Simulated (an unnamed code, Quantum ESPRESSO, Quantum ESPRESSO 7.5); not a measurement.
## Complex bands of MgF2, fluorite type, lattice constant set to 4.905 Å

Aim: how fast states decay in the gap of MgF2, fluorite type, lattice constant set to 4.905 Å.

Method: plane-wave DFT, LDA, PseudoDojo norm-conserving pseudopotentials (cross-check by the unnamed code with PAW datasets), in Quantum ESPRESSO 7.5.

This is a report of a sequence of runs, with most program output left out.

The structure was built from a prototype and need not be the compound's stable phase.

**1. The starting structure**

Symmetry: Fm-3m, No. 225, cubic system. Conventional cell: a = 4.905 Å, b = 4.905 Å, c = 4.905 Å, α = 90.00°, β = 90.00°, γ = 90.00°. Nearest to Mg lie 8 F at 2.12 Å. F has 4 Mg at 2.12 Å nearest. Farther neighbours and most contacts between anions are not listed.

**2. Self-consistent run**

pwcond needs a cell whose third axis lies along the current and stands perpendicular to the other two.

scf.in reads:

```
&control
  prefix = 'scf'
  outdir = './out'
  pseudo_dir = './pseudo'
  calculation = 'scf'
  tprnfor = .true.
/
&system
  ibrav = 0
  nat = 6
  ntyp = 2
  ecutwfc = 76
  ecutrho = 304
  occupations = 'fixed'
  nbnd = 28
/
&electrons
  conv_thr = 1e-09
  mixing_beta = 0.6
  electron_maxstep = 120
/
ATOMIC_SPECIES
  Mg  24.3050  Mg.dojo-sr-lda-0.4.1-standard.upf
  F   18.9984  F.dojo-sr-lda-0.4.1-standard.upf
CELL_PARAMETERS angstrom
  3.46835876172002 0.00000000000000 0.00000000000000
  0.00000000000000 3.46835876172002 0.00000000000000
  0.00000000000000 0.00000000000000 4.90500000000000
ATOMIC_POSITIONS crystal
  Mg  0.000000000000 0.000000000000 0.000000000000
  F   0.500000000000 0.000000000000 0.250000000000
  F   0.000000000000 0.500000000000 0.250000000000
  Mg  0.500000000000 0.500000000000 0.500000000000
  F   0.500000000000 0.000000000000 0.750000000000
  F   0.000000000000 0.500000000000 0.750000000000
K_POINTS automatic
  8 8 6 0 0 0
```

Launch:

```sh
$ OMP_NUM_THREADS=1 mpirun -n 2 pw.x -nk 2 -in scf.in > scf.out
```

Read from the output:

| Property | Result |
| --- | --- |
| free energy | -5912.8138 eV |
| valence top, on the run's zero | 3.907 eV |
| conduction bottom, on the run's zero | 10.18 eV |
| gap by band count | 6.277 eV |

The run needed 7 iterations to bring the estimated error under 1e-09 Ry.

**3. Complex band structure**

ikind = 0 solves one period of the crystal for all kz, real and complex, at each energy and k across. ewind and epsproj trim the two-dimensional plane-wave basis; nz1 sets the subslabs.

cbs.in reads:

```
&inputcond
  outdir = './out'
  prefixl = 'scf'
  band_file = 'cbs'
  ikind = 0
  ewind = 4.0
  epsproj = 1e-05
  nz1 = 7
  energy0 = 9.9
  denergy = -0.3
/
4
  0.00000000 0.00000000 1.00000000
  0.50000000 0.00000000 1.00000000
  0.50000000 0.50000000 1.00000000
  0.25000000 0.00000000 1.00000000
41
```

Launch:

```sh
$ OMP_NUM_THREADS=1 mpirun -n 2 pwcond.x -in cbs.in > cbs.out
```

Numbers from this step:

| Item | Value |
| --- | --- |
| peak of the smallest κ at the zone centre | 0.448 Å⁻¹ |
| energy of the peak at the zone centre | 3 eV |
| peak of the smallest κ at (1/4, 0) | 0.526 Å⁻¹ |

K across = (0, 0) in the cell's reciprocal vectors; values within 0.0025 1/Å of each other count once, columns are sorted by size at each energy, a dash where no further value was kept. The Im kz of the slowest decaying states by energy, zero at the highest filled level of the SCF mesh:

| energy (eV) | decay 1 (Å⁻¹) | decay 2 (Å⁻¹) | decay 3 (Å⁻¹) |
| --- | --- | --- | --- |
| -2.10 | 0.647 | 1.28 | 1.75 |
| -1.50 | 0.801 | 1.06 | 1.71 |
| -0.90 | 0.624 | 0.898 | 1.68 |
| -0.30 | 0.203 | 0.321 | 0.959 |
| 0.00 | 0.264 | 0.722 | 0.983 |
| 0.30 | 0.24 | 0.308 | 0.9 |
| 0.90 | 0.371 | 0.402 | 1.03 |
| 1.20 | 0.393 | 0.456 | 1.04 |
| 1.80 | 0.425 | 0.537 | 1.06 |
| 2.40 | 0.443 | 0.598 | 1.07 |
| 3.00 | 0.448 | 0.646 | 1.08 |
| 3.60 | 0.44 | 0.684 | 1.07 |
| 4.20 | 0.418 | 0.715 | 1.07 |
| 4.80 | 0.378 | 0.739 | 1.06 |
| 5.40 | 0.31 | 0.759 | 1.05 |
| 6.00 | 0.185 | 0.775 | 1.04 |
| 6.60 | 0.787 | 1.02 | 1.08 |
| 6.90 | 0.792 | 1.01 | 1.05 |
| 7.50 | 0.799 | 0.977 | 0.988 |
| 8.10 | 0.803 | 0.899 | 0.963 |
| 8.70 | 0.804 | 0.81 | 0.934 |
| 9.30 | 0.709 | 0.803 | 0.902 |
| 9.90 | 0.587 | 0.8 | 0.866 |

K across = (0, 0) in the cell's reciprocal vectors. Re kz of states that move upwards against energy, zero at the highest filled level of the SCF mesh:

| energy (eV) | channel 1 (Å⁻¹) | channel 2 (Å⁻¹) | channel 3 (Å⁻¹) |
| --- | --- | --- | --- |
| -2.10 | -0.456 | 0.448 | - |
| -1.80 | -0.394 | 0.545 | - |
| -1.50 | -0.328 | 0.635 | - |
| -1.20 | -0.558 | -0.255 | - |
| -0.90 | -0.469 | -0.161 | - |
| -0.60 | -0.373 | 0.433 | 0.433 |
| -0.30 | -0.259 | - | - |
| 0.00 | -0.0418 | - | - |
| 0.30 | - | - | - |
| 0.60 | - | - | - |
| 0.90 | - | - | - |
| 1.20 | - | - | - |
| 1.50 | - | - | - |
| 1.80 | - | - | - |
| 2.10 | - | - | - |
| 2.40 | - | - | - |
| 2.70 | - | - | - |
| 3.00 | - | - | - |
| 3.30 | - | - | - |
| 3.60 | - | - | - |
| 4.20 | - | - | - |
| 4.50 | - | - | - |
| 4.80 | - | - | - |
| 5.10 | - | - | - |
| 5.40 | - | - | - |
| 5.70 | - | - | - |
| 6.00 | - | - | - |
| 6.30 | 0.0539 | - | - |
| 6.60 | 0.210 | - | - |
| 6.90 | 0.299 | - | - |
| 7.20 | 0.373 | - | - |
| 7.50 | 0.439 | - | - |
| 8.10 | 0.559 | - | - |
| 8.40 | 0.616 | - | - |
| 8.70 | -0.611 | - | - |
| 9.00 | -0.558 | - | - |
| 9.30 | -0.506 | - | - |
| 9.60 | -0.455 | - | - |
| 9.90 | -0.405 | - | - |

K across = (1/2, 0) in the cell's reciprocal vectors; values within 0.0025 1/Å of each other count once, columns are sorted by size at each energy, a dash where no further value was kept. Table of Im kz of the slowest decaying states by energy, zero at the highest filled level of the SCF mesh:

| energy (eV) | decay 1 (Å⁻¹) | decay 2 (Å⁻¹) | decay 3 (Å⁻¹) |
| --- | --- | --- | --- |
| -2.10 | 0.034 | 2.15 | - |
| -1.80 | 0.255 | 0.267 | 2.14 |
| -1.20 | 0.609 | 0.614 | 0.622 |
| -0.90 | 0.709 | 0.712 | 0.74 |
| -0.30 | 0.09 | 0.097 | 0.828 |
| 0.00 | 0.237 | 0.871 | - |
| 0.30 | 0.316 | 0.907 | - |
| 0.90 | 0.419 | 0.963 | - |
| 1.20 | 0.457 | 0.986 | - |
| 1.50 | 0.489 | 1.00 | - |
| 2.10 | 0.541 | 1.03 | - |
| 2.40 | 0.561 | 1.05 | - |
| 3.00 | 0.595 | 1.07 | - |
| 3.30 | 0.609 | 1.07 | - |
| 3.60 | 0.62 | 1.08 | - |
| 4.20 | 0.639 | 1.09 | - |
| 4.50 | 0.645 | 1.09 | - |
| 4.80 | 0.65 | 1.09 | - |
| 5.40 | 0.656 | 1.09 | - |
| 5.70 | 0.656 | 1.09 | - |
| 6.30 | 0.652 | 1.09 | - |
| 6.60 | 0.647 | 1.09 | - |
| 6.90 | 0.64 | 1.08 | 1.19 |
| 7.50 | 0.618 | 1.08 | - |
| 7.80 | 0.603 | 1.07 | - |
| 8.10 | 0.583 | 1.07 | - |
| 8.70 | 0.528 | 1.06 | - |
| 9.00 | 0.488 | 1.05 | - |
| 9.60 | 0.365 | 1.03 | - |
| 9.90 | 0.256 | 0.259 | 1.02 |

K across = (1/2, 1/2) in the cell's reciprocal vectors; values within 0.0025 1/Å of each other count once, columns are sorted by size at each energy, a dash where no further value was kept. The Im kz of the slowest decaying states by energy, zero at the highest filled level of the SCF mesh:

| energy (eV) | decay 1 (Å⁻¹) | decay 2 (Å⁻¹) | decay 3 (Å⁻¹) |
| --- | --- | --- | --- |
| -2.10 | 0.655 | 1.33 | 1.33 |
| -1.80 | 0.696 | 1.25 | 1.25 |
| -1.50 | 0.731 | 1.15 | 1.16 |
| -1.20 | 0.759 | 1.04 | 1.04 |
| -0.90 | 0.783 | 0.883 | 0.892 |
| -0.60 | 0.646 | 0.661 | 0.803 |
| -0.30 | 0.097 | 0.82 | 2.21 |
| 0.00 | 0.241 | 0.834 | 2.19 |
| 0.30 | 0.321 | 0.615 | 0.631 |
| 0.60 | 0.379 | 0.826 | 0.835 |
| 0.90 | 0.425 | 0.863 | 0.955 |
| 1.20 | 0.464 | 0.869 | 1.05 |
| 1.50 | 0.496 | 0.873 | 1.12 |
| 1.80 | 0.524 | 0.876 | 1.17 |
| 2.10 | 0.548 | 0.878 | 1.22 |
| 2.40 | 0.569 | 0.878 | 1.26 |
| 2.70 | 0.588 | 0.877 | 1.29 |
| 3.00 | 0.604 | 0.875 | 1.32 |
| 3.30 | 0.618 | 0.872 | 1.34 |
| 3.60 | 0.63 | 0.867 | 1.37 |
| 4.20 | 0.649 | 0.856 | 1.40 |
| 4.50 | 0.657 | 0.849 | 1.42 |
| 4.80 | 0.663 | 0.84 | 1.43 |
| 5.10 | 0.667 | 0.831 | 1.44 |
| 5.40 | 0.67 | 0.821 | 1.45 |
| 5.70 | 0.672 | 0.809 | 1.46 |
| 6.00 | 0.673 | 0.797 | 1.46 |
| 6.30 | 0.673 | 0.783 | 1.47 |
| 6.60 | 0.671 | 0.768 | 1.47 |
| 6.90 | 0.668 | 0.752 | 1.48 |
| 7.20 | 0.663 | 0.735 | 1.48 |
| 7.50 | 0.657 | 0.715 | 1.48 |
| 8.10 | 0.641 | 0.672 | 1.49 |
| 8.40 | 0.631 | 0.647 | 1.49 |
| 8.70 | 0.618 | 1.49 | - |
| 9.00 | 0.59 | 0.604 | 1.49 |
| 9.30 | 0.555 | 0.588 | 1.49 |
| 9.60 | 0.516 | 0.569 | 1.48 |
| 9.90 | 0.471 | 0.548 | 1.48 |

K across = (1/4, 0) in the cell's reciprocal vectors; values within 0.0025 1/Å of each other count once, columns are sorted by size at each energy, a dash where no further value was kept. Im kz of the slowest decaying states against energy, zero at the highest filled level of the SCF mesh:

| energy (eV) | decay 1 (Å⁻¹) | decay 2 (Å⁻¹) | decay 3 (Å⁻¹) |
| --- | --- | --- | --- |
| -2.10 | 0.514 | 0.53 | 0.764 |
| -1.80 | 0.551 | 0.65 | 0.879 |
| -1.20 | 0.187 | 0.784 | 0.818 |
| -0.90 | 0.055 | 0.833 | 0.871 |
| -0.30 | 0.199 | 0.709 | 0.715 |
| 0.00 | 0.136 | 0.275 | 0.821 |
| 0.30 | 0.27 | 0.328 | 0.904 |
| 0.90 | 0.403 | 0.411 | 0.991 |
| 1.20 | 0.43 | 0.459 | 1.00 |
| 1.50 | 0.453 | 0.5 | 1.02 |
| 2.10 | 0.488 | 0.564 | 1.03 |
| 2.40 | 0.501 | 0.591 | 1.04 |
| 3.00 | 0.518 | 0.635 | 1.05 |
| 3.30 | 0.523 | 0.653 | 1.05 |
| 3.60 | 0.526 | 0.67 | 1.05 |
| 4.20 | 0.524 | 0.697 | 1.05 |
| 4.50 | 0.518 | 0.709 | 1.05 |
| 4.80 | 0.51 | 0.719 | 1.05 |
| 5.40 | 0.484 | 0.736 | 1.04 |
| 5.70 | 0.465 | 0.743 | 1.03 |
| 6.30 | 0.41 | 0.754 | 1.02 |
| 6.60 | 0.371 | 0.758 | 1.01 |
| 6.90 | 0.321 | 0.761 | 1.00 |
| 7.50 | 0.135 | 0.763 | 0.984 |
| 7.80 | 0.763 | 0.973 | 1.02 |
| 8.10 | 0.762 | 0.962 | 1.01 |
| 8.70 | 0.755 | 0.936 | 0.988 |
| 9.00 | 0.749 | 0.923 | 0.97 |
| 9.60 | 0.726 | 0.887 | 0.893 |
| 9.90 | 0.703 | 0.848 | 0.876 |

**4. Complex bands with pwcond.x**

cbs.w.in is the input of step 3 with these lines changed:

```diff
@@ -3,6 +3,6 @@
   prefixl = 'scf'
-  band_file = 'cbs'
+  band_file = 'cbs.w'
   ikind = 0
   ewind = 4.0
-  epsproj = 1e-05
+  epsproj = 0.01
   nz1 = 7
```

Launch:

```sh
$ OMP_NUM_THREADS=1 mpirun -n 2 pwcond.x -in cbs.w.in > cbs.w.out
```

The run finished, but its numbers are not taken as the system's. The fault: channel counts that the second code doesn't bear out, a failure of the reduced basis or of the integration along z.

**5. The same in the unnamed code**

As a check, the same structure is run in the unnamed code.

Level of this step: plane-wave DFT, LDA, unnamed-code PAW (unnamed code).

input.yaml reads:

```yaml
crystal:
  lattice:
    - [3.4683587617, 0.0, 0.0]
    - [0.0, 3.4683587617, 0.0]
    - [0.0, 0.0, 4.905]
  atoms:
    - { symbol: Mg, position: [0.0, 0.0, 0.0] }
    - { symbol: F, position: [0.5, 0.0, 0.25] }
    - { symbol: F, position: [0.0, 0.5, 0.25] }
    - { symbol: Mg, position: [0.5, 0.5, 0.5] }
    - { symbol: F, position: [0.5, 0.0, 0.75] }
    - { symbol: F, position: [0.0, 0.5, 0.75] }
kpoints:
  mp_grid: { grid: [8, 8, 6] }
hamiltonian:
  xc: lda
scf:
  occupations: { method: fixed }
  convergence: { dr2_threshold: 1.0e-09 }
output:
  transmission:
    leads: [[0, 0]]
    kpoints: [[0, 0], [0.5, 0], [0.5, 0.5], [0.25, 0]]
    e_range: [-2.1, 9.9]
    de: 0.3
```

Launch:

```sh
$ dft run input.yaml --threads 2 --pin off --max-ram 4096MiB --backend cpu --events-out ev --progress --plain --runs-dir out
```

It took 12 s on 2 threads; peak memory 0.39 GiB; 16 s of CPU time.

Numbers from this step:

```
free energy                                      : -6987.9371 eV
gap by band count                                : 6.250 eV
symmetry operations                              : 32
slowest decay at the grid energy nearest mid-gap : 0.4466 Å⁻¹
peak of the smallest κ at the zone centre        : 0.4466 Å⁻¹
peak of the smallest κ at (1/4, 0)               : 0.5243 Å⁻¹
valence top, on the run's zero                   : 3.936 eV
```

K across = (0, 0) in the cell's reciprocal vectors; values within 0.0025 1/Å of each other count once, columns are sorted by size at each energy, a dash where no further value was kept. The Im kz of the slowest decaying states by energy, zero at the highest filled level of the SCF mesh:

| energy (eV) | decay 1 (Å⁻¹) | decay 2 (Å⁻¹) | decay 3 (Å⁻¹) |
| --- | --- | --- | --- |
| -2.10 | 0.659 | 1.27 | - |
| -1.80 | 0.744 | 1.17 | - |
| -1.20 | 0.846 | 0.892 | - |
| -0.90 | 0.602 | 0.902 | - |
| -0.30 | 0.206 | 0.361 | 0.962 |
| 0.00 | 0.0164 | 0.266 | 0.733 |
| 0.30 | 0.243 | 0.310 | 0.907 |
| 0.90 | 0.371 | 0.403 | 1.03 |
| 1.20 | 0.393 | 0.456 | 1.04 |
| 1.50 | 0.411 | 0.499 | 1.05 |
| 2.10 | 0.435 | 0.569 | 1.07 |
| 2.40 | 0.442 | 0.597 | 1.07 |
| 3.00 | 0.447 | 0.645 | 1.07 |
| 3.30 | 0.444 | 0.664 | 1.08 |
| 3.60 | 0.438 | 0.682 | 1.07 |
| 4.20 | 0.416 | 0.713 | 1.07 |
| 4.50 | 0.398 | 0.726 | 1.07 |
| 4.80 | 0.375 | 0.737 | 1.06 |
| 5.40 | 0.305 | 0.757 | 1.05 |
| 5.70 | 0.253 | 0.765 | 1.04 |
| 6.30 | 0.779 | 1.03 | 1.11 |
| 6.60 | 0.784 | 1.02 | 1.07 |
| 6.90 | 0.789 | 1.01 | 1.04 |
| 7.50 | 0.796 | 0.968 | 0.985 |
| 7.80 | 0.798 | 0.930 | 0.972 |
| 8.10 | 0.800 | 0.889 | 0.959 |
| 8.70 | 0.800 | 0.930 | 1.06 |
| 9.00 | 0.750 | 0.801 | 0.914 |
| 9.60 | 0.638 | 0.798 | 0.879 |
| 9.90 | 0.572 | 0.796 | 0.860 |

K across = (0, 0) in the cell's reciprocal vectors. Re kz of states that move upwards against energy, zero at the highest filled level of the SCF mesh:

| energy (eV) | channel 1 (Å⁻¹) | channel 2 (Å⁻¹) | channel 3 (Å⁻¹) |
| --- | --- | --- | --- |
| -2.10 | -0.452 | 0.455 | - |
| -1.50 | -0.640 | -0.324 | - |
| -0.90 | -0.465 | -0.154 | - |
| -0.30 | -0.254 | - | - |
| 0.00 | - | - | - |
| 0.30 | - | - | - |
| 0.90 | - | - | - |
| 1.20 | - | - | - |
| 1.80 | - | - | - |
| 2.40 | - | - | - |
| 3.00 | - | - | - |
| 3.60 | - | - | - |
| 4.20 | - | - | - |
| 4.80 | - | - | - |
| 5.40 | - | - | - |
| 6.00 | - | - | - |
| 6.60 | 0.219 | - | - |
| 6.90 | 0.306 | - | - |
| 7.50 | 0.445 | - | - |
| 8.10 | 0.564 | - | - |
| 8.70 | -0.606 | - | - |
| 9.30 | -0.502 | - | - |
| 9.90 | -0.400 | - | - |

K across = (1/2, 0) in the cell's reciprocal vectors; values within 0.0025 1/Å of each other count once, columns are sorted by size at each energy, a dash where no further value was kept. The Im kz of the slowest decaying states by energy, zero at the highest filled level of the SCF mesh:

| energy (eV) | decay 1 (Å⁻¹) | decay 2 (Å⁻¹) | decay 3 (Å⁻¹) |
| --- | --- | --- | --- |
| -2.10 | - | - | - |
| -1.50 | 0.420 | 0.517 | - |
| -0.90 | 0.720 | 0.753 | - |
| -0.30 | 0.106 | 0.835 | 0.906 |
| 0.00 | 0.242 | 0.877 | 0.959 |
| 0.30 | 0.319 | 0.912 | 1.00 |
| 0.90 | 0.421 | 0.966 | 1.07 |
| 1.20 | 0.458 | 0.988 | 1.09 |
| 1.80 | 0.517 | 1.02 | 1.13 |
| 2.40 | 0.561 | 1.05 | 1.16 |
| 3.00 | 0.595 | 1.07 | 1.18 |
| 3.60 | 0.620 | 1.08 | 1.19 |
| 4.20 | 0.637 | 1.09 | 1.20 |
| 4.80 | 0.649 | 1.09 | 1.20 |
| 5.40 | 0.654 | 1.09 | 1.20 |
| 6.00 | 0.653 | 1.09 | 1.20 |
| 6.60 | 0.644 | 1.09 | 1.19 |
| 6.90 | 0.637 | 1.08 | 1.19 |
| 7.50 | 0.615 | 1.07 | 1.18 |
| 8.10 | 0.579 | 1.06 | 1.16 |
| 8.70 | 0.523 | 1.05 | 1.15 |
| 9.30 | 0.428 | 1.04 | 1.13 |
| 9.90 | 0.237 | 1.02 | 1.11 |

K across = (1/2, 1/2) in the cell's reciprocal vectors; values within 0.0025 1/Å of each other count once, columns are sorted by size at each energy, a dash where no further value was kept. Table of Im kz of the slowest decaying states by energy, zero at the highest filled level of the SCF mesh:

| energy (eV) | decay 1 (Å⁻¹) | decay 2 (Å⁻¹) | decay 3 (Å⁻¹) |
| --- | --- | --- | --- |
| -2.10 | 0.660 | 1.32 | - |
| -1.80 | 0.701 | 1.24 | - |
| -1.20 | 0.762 | 1.02 | - |
| -0.90 | 0.785 | 0.863 | - |
| -0.30 | 0.111 | 0.821 | - |
| 0.00 | 0.0431 | 0.246 | 0.835 |
| 0.30 | 0.324 | 0.652 | 0.847 |
| 0.90 | 0.427 | 0.863 | 0.968 |
| 1.20 | 0.465 | 0.869 | 1.06 |
| 1.50 | 0.497 | 0.873 | 1.12 |
| 2.10 | 0.548 | 0.877 | 1.22 |
| 2.40 | 0.569 | 0.877 | 1.26 |
| 3.00 | 0.603 | 0.874 | 1.32 |
| 3.30 | 0.617 | 0.870 | 1.35 |
| 3.60 | 0.629 | 0.866 | 1.37 |
| 4.20 | 0.648 | 0.854 | 1.40 |
| 4.50 | 0.655 | 0.846 | 1.41 |
| 4.80 | 0.661 | 0.838 | 1.43 |
| 5.40 | 0.669 | 0.818 | 1.45 |
| 5.70 | 0.671 | 0.806 | 1.45 |
| 6.30 | 0.670 | 0.779 | 1.47 |
| 6.60 | 0.668 | 0.764 | 1.47 |
| 6.90 | 0.665 | 0.748 | 1.48 |
| 7.50 | 0.654 | 0.711 | 1.48 |
| 7.80 | 0.647 | 0.689 | 1.48 |
| 8.10 | 0.638 | 0.666 | 1.48 |
| 8.70 | 0.613 | 1.48 | - |
| 9.00 | 0.582 | 0.600 | 1.48 |
| 9.60 | 0.506 | 0.564 | 1.48 |
| 9.90 | 0.459 | 0.542 | 1.48 |

K across = (1/4, 0) in the cell's reciprocal vectors; values within 0.0025 1/Å of each other count once, columns are sorted by size at each energy, a dash where no further value was kept. Table of Im kz of the slowest decaying states by energy, zero at the highest filled level of the SCF mesh:

| energy (eV) | decay 1 (Å⁻¹) | decay 2 (Å⁻¹) | decay 3 (Å⁻¹) |
| --- | --- | --- | --- |
| -2.10 | 0.537 | 0.548 | 0.749 |
| -1.80 | 0.527 | 0.661 | 0.664 |
| -1.20 | 0.0307 | 0.792 | 0.827 |
| -0.90 | 0.173 | 0.838 | 0.878 |
| -0.30 | 0.203 | 0.719 | 0.727 |
| 0.00 | 0.146 | 0.277 | 0.827 |
| 0.30 | 0.274 | 0.329 | 0.908 |
| 0.90 | 0.403 | 0.412 | 0.993 |
| 1.20 | 0.430 | 0.460 | 1.01 |
| 1.50 | 0.453 | 0.500 | 1.02 |
| 2.10 | 0.487 | 0.564 | 1.03 |
| 2.40 | 0.500 | 0.590 | 1.04 |
| 3.00 | 0.517 | 0.634 | 1.05 |
| 3.30 | 0.522 | 0.652 | 1.05 |
| 3.60 | 0.524 | 0.668 | 1.05 |
| 4.20 | 0.522 | 0.696 | 1.05 |
| 4.50 | 0.516 | 0.708 | 1.05 |
| 4.80 | 0.508 | 0.718 | 1.04 |
| 5.40 | 0.481 | 0.734 | 1.04 |
| 5.70 | 0.462 | 0.741 | 1.03 |
| 6.30 | 0.406 | 0.752 | 1.02 |
| 6.60 | 0.366 | 0.755 | 1.01 |
| 6.90 | 0.314 | 0.758 | 1.00 |
| 7.50 | 0.116 | 0.761 | 0.980 |
| 7.80 | 0.760 | 0.969 | 1.02 |
| 8.10 | 0.759 | 0.958 | 1.01 |
| 8.70 | 0.752 | 0.932 | 0.985 |
| 9.00 | 0.745 | 0.918 | 0.960 |
| 9.60 | 0.720 | 0.877 | 0.887 |
| 9.90 | 0.696 | 0.839 | 0.870 |

**6. The arithmetic**

T falls as exp(−2κd). With κ = 0.447 1/Å, 10 Å of barrier pass exp(−2 × 0.447 × 10) = 1.3e-4 of that channel, interfaces aside.

**7. Outcome**

| Quantity | Value |
| --- | --- |
| gap on the SCF mesh | 6.28 eV |
| smallest κ at mid-gap among the four k points, at the zone centre | 0.447 Å⁻¹ |
| peak of the smallest κ in the stop band at the zone centre | 0.448 Å⁻¹ |
| peak of the smallest κ in the stop band at (1/4, 0) | 0.526 Å⁻¹ |
| energy of the peak at the zone centre, over the highest filled level | 3.00 eV |
| peak at the zone centre by the unnamed code | 0.447 Å⁻¹ |

**Reading.** With a gap of 6.28 eV on the mesh, the smallest κ at mid-gap among the four k points, at the zone centre is 0.447 Å⁻¹ (LDA, PseudoDojo norm-conserving). For a barrier with the Fermi level at mid-gap the slowest state found, at the zone centre, loses a factor of ten in probability every 2.6 Å or so. Stop bands away from the zone centre are mostly wider than the gap, so their peaks can lie above the conduction bottom. At the zone centre pwcond's peak is 0.448 and the unnamed code's 0.447 1/Å, 0 % apart. The cell is the a/√2 one, turned by 45°, with two primitive cells, so X along [001] folds onto kz = 0. A semilocal gap is too small, often by a third to a half and by more in narrow-gap crystals, so real barriers decay faster.

[Logs are printed without paths, hosts, clocks, repeated set-up lines and the standing remarks that a program may print on its own settings, such as how far it seeks lower states.]

[Hosts, paths, dates, database ids (printed as entryN), source tags and the programs' standing remarks are cut or masked in the printed files.]

[Maps of the electrostatic potential energy from the unnamed code leave out the sawtooth potential of an applied field or a dipole correction, so their vacuum need not be flat; planar profiles and work functions include it.]
